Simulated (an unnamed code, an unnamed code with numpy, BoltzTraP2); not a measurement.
# BiB (invented, zincblende type): band edges, effective masses and transport, part 2 of 2

Aim: where do the bands of BiB (invented, zincblende type) have their extrema, how heavy are electrons and holes, and what Seebeck coefficient follows?

unnamed code; DFT PBE, scalar-relativistic, plane waves, PAW.

So far, gap on the ground-state mesh (eV): step 2 (a first look on a coarse mesh) 0.544; step 3 (relaxing cell and atoms, k-mesh 12×12×12, smearing width 0.02 eV) 0.156; step 4 (relaxing cell and atoms, k-mesh 12×12×12, smearing width 0.01 eV) 0.154; step 8 (k-mesh 12×12×12, smearing width 0.01 eV, other band count) 0.154.

### Step 9. Transport from the interpolated bands (continued)

The density of states by energy, zero at the valence-band maximum; read off at these points:

energy (eV), density of states (states/eV/cell) and a bar:
```
     -1.4       0.70 ###########
     -1.2       0.54 #########
     -1.0       0.40 ######
     -0.8       0.33 #####
     -0.6       0.23 ####
     -0.4       0.17 ###
     -0.2       0.11 ##
      0.0       0.01 
      0.2       0.00 
      0.4       0.03 #
      0.6       0.12 ##
      0.8       0.32 #####
      1.0       0.67 ###########
      1.2       0.90 ##############
      1.4       1.30 #####################
      1.6       1.90 ##############################
```

The hot, lightly doped rows show conduction by both carriers. Its onset is set by the gap, which a semilocal level does not get right.

Settings: bands on 20×20×20 points, 1607 star functions (5 a point), sums on 120×120×120; no shift of the gap.

The thermal density-of-states mass of electrons, 0.042 mₑ, differs from 0.013 mₑ from the curvature and the valley count: the sum on the mesh is rough for so light a band.

### Step 10. BoltzTraP2

A public code on the same bands checks the own sums.

This step: DFT PBE, scalar-relativistic, plane waves, PAW; rigid bands, constant relaxation time (BoltzTraP2 26.3.1).

On the command line:

```
$ btp2 -vv -n 2 interpolate -m 5 -e -0.1 -E 0.1 boltztrap.boltztrap
$ btp2 -vv -n 2 integrate interpolation.bt2 250:800:250
```

The job ended after 5.5 s (2 threads of Arm Neoverse V2, shared host; peak memory 0.58 GiB).

Resolved: 1.6 or more steps of the interpolation mesh to the thermal or Fermi wavevector, and some 400 points in the thermal shell; interpolated between the rows of .condtens and .halltens to the stated doping; x, y and z agree. Transport, by row:

| T (K) | doping (cm^-3, + holes) | mu - E_VBM (eV) | S x (uV/K) | sigma/tau x (1/(Ω m s)) | kappa_e/tau x (W/(m K s)) | R_H xyz, B along z (cm³/C) | resolved by the mesh |
| --- | --- | --- | --- | --- | --- | --- | --- |
| 250 | -1.00e21 | 0.7501 | -43.2 | 1.15e20 | 8.81e14 | -0.00574 | no |
| 250 | -3.00e20 | 0.5426 | -7.7 | 4.57e19 | 2.98e14 | -0.0203 | no |
| 250 | -1.00e20 | 0.4427 | -93.4 | 1.71e19 | 1.16e14 | -0.0686 | no |
| 250 | -3.00e19 | 0.3792 | -140.3 | 5.99e18 | 3.59e13 | -0.219 | no |
| 250 | -1.00e19 | 0.3366 | -93.2 | 2.49e18 | 3.13e13 | -0.913 | no |
| 250 | -1.00e18 | 0.246 | -157.2 | 9.64e17 | 2.29e12 | -3.76 | no |
| 250 | 1.00e18 | 0.052 | 458.9 | 8.73e16 | 6.46e11 | 5.34 | no |
| 250 | 1.00e19 | -0.0036 | 272.3 | 9.10e17 | 5.83e12 | 0.533 | no |
| 250 | 3.00e19 | -0.0388 | 198.2 | 2.93e18 | 1.76e13 | 0.175 | no |
| 250 | 1.00e20 | -0.0936 | 115.1 | 1.20e19 | 5.27e13 | 0.0555 | no |
| 250 | 3.00e20 | -0.1889 | 36.7 | 3.31e19 | 1.98e14 | 0.0243 | no |
| 250 | 1.00e21 | -0.4045 | 24.5 | 9.14e19 | 5.85e14 | 0.00602 | no |
| 500 | -1.00e21 | 0.7359 | -53.7 | 1.26e20 | 1.64e15 | -0.00523 | no |
| 500 | -3.00e20 | 0.5362 | -77 | 4.70e19 | 5.55e14 | -0.0188 | no |
| 500 | -1.00e20 | 0.4252 | -141.3 | 1.79e19 | 1.85e14 | -0.0614 | no |
| 500 | -3.00e19 | 0.3447 | -194.2 | 6.02e18 | 8.79e13 | -0.245 | no |
| 500 | -1.00e19 | 0.2848 | -206.1 | 2.65e18 | 5.09e13 | -0.811 | no |
| 500 | -1.00e18 | 0.1881 | -229.1 | 5.79e17 | 2.80e13 | -4.35 | no |
| 500 | 1.00e18 | 0.1365 | 38.5 | 3.38e17 | 3.96e13 | -3.57 | no |
| 500 | 1.00e19 | 0.0518 | 336.8 | 1.10e18 | 2.06e13 | 0.511 | no |
| 500 | 3.00e19 | -0.0021 | 264.2 | 3.29e18 | 3.15e13 | 0.201 | no |
| 500 | 1.00e20 | -0.0759 | 164.5 | 1.14e19 | 9.95e13 | 0.0643 | no |
| 500 | 3.00e20 | -0.1819 | 84.6 | 3.27e19 | 3.53e14 | 0.0208 | no |
| 500 | 1.00e21 | -0.3998 | 45.2 | 9.40e19 | 1.13e15 | 0.00563 | no |
| 750 | -1.00e21 | 0.7173 | -77.6 | 1.24e20 | 2.30e15 | -0.00521 | yes |
| 750 | -3.00e20 | 0.5189 | -118.3 | 4.57e19 | 7.73e14 | -0.0187 | no |
| 750 | -1.00e20 | 0.3962 | -182.5 | 1.70e19 | 2.87e14 | -0.0615 | no |
| 750 | -3.00e19 | 0.2976 | -238.9 | 5.90e18 | 1.58e14 | -0.227 | no |
| 750 | -1.00e19 | 0.2295 | -233.4 | 2.76e18 | 1.67e14 | -0.53 | no |
| 750 | -1.00e18 | 0.1764 | -116.8 | 1.76e18 | 2.15e14 | -0.625 | no |
| 750 | 1.00e18 | 0.161 | -52.9 | 1.65e18 | 2.25e14 | -0.527 | no |
| 750 | 1.00e19 | 0.1119 | 162.7 | 1.83e18 | 2.06e14 | -0.0211 | no |
| 750 | 3.00e19 | 0.0469 | 261.3 | 3.57e18 | 1.35e14 | 0.151 | yes |
| 750 | 1.00e20 | -0.0473 | 201.5 | 1.11e19 | 1.70e14 | 0.0612 | yes |
| 750 | 3.00e20 | -0.1678 | 121.8 | 3.19e19 | 4.86e14 | 0.0197 | no |
| 750 | 1.00e21 | -0.3918 | 64.3 | 9.37e19 | 1.60e15 | 0.00533 | yes |

### Step 11. What came out

```json
{
 "gap": "0.154 eV, direct",
 "valence-band maximum": "Γ",
 "conduction-band minimum": "Γ",
 "electron masses (mₑ)": "0.0129, 0.0129, 0.0129",
 "hole masses along [100], from the top branch down (mₑ)": "0.231, 0.231, 0.0126",
 "hole masses along [111], from the top branch down (mₑ)": "0.53, 0.53, 0.012",
 "Seebeck coefficient at 300 K, p-type 1e19 cm⁻³ (x, y, z)": "288, 288, 288 µV/K"
}
```

In words: BiB (invented, zincblende type) has a direct gap of 0.15 eV at this level, from Γ to Γ, with conductivity masses of 0.013 mₑ (from the curvature) for electrons and 0.27 mₑ (thermal average) for holes. The conduction valley is nearly isotropic. It turns non-parabolic quickly (5.7 per eV), so the mass rises with filling. A second conduction valley lies only 0.197 eV higher and fills at high doping or temperature. The valence top is 3-fold degenerate, so holes have several branches whose masses depend on direction. Spin–orbit coupling, left out here, would split a branch off, which lowers the hole density of states and the p-type Seebeck coefficient. At 1e20 cm⁻³ and 300 K the power factor over τ is about equal for electrons and holes. At low doping and high temperature, carriers excited across this gap cut the Seebeck coefficient and raise the Lorenz number. In a two-band k·p picture mₑ/m* = 1 + E_P/E_g, which gives a Kane energy of 12 eV: the mass scales with the gap, so a level that opens the gap makes the electrons heavier. Semilocal functionals usually give gaps that are too small, and light masses that are too light along with them. Spin–orbit coupling is left out, which can shift and split bands of the heavier elements. The structure was built on a prototype and is not known to exist; its stability against other structures was not tested.

[Launcher and loader lines and one remark on files are left out of these logs.]

[Logs are printed without paths, hosts, clocks, repeated set-up lines and the standing remarks that a program may print on its own settings, such as how far it seeks lower states.]

[Hosts, paths, dates, database ids (printed as entryN), source tags and the programs' standing remarks are cut or masked in the printed files.]
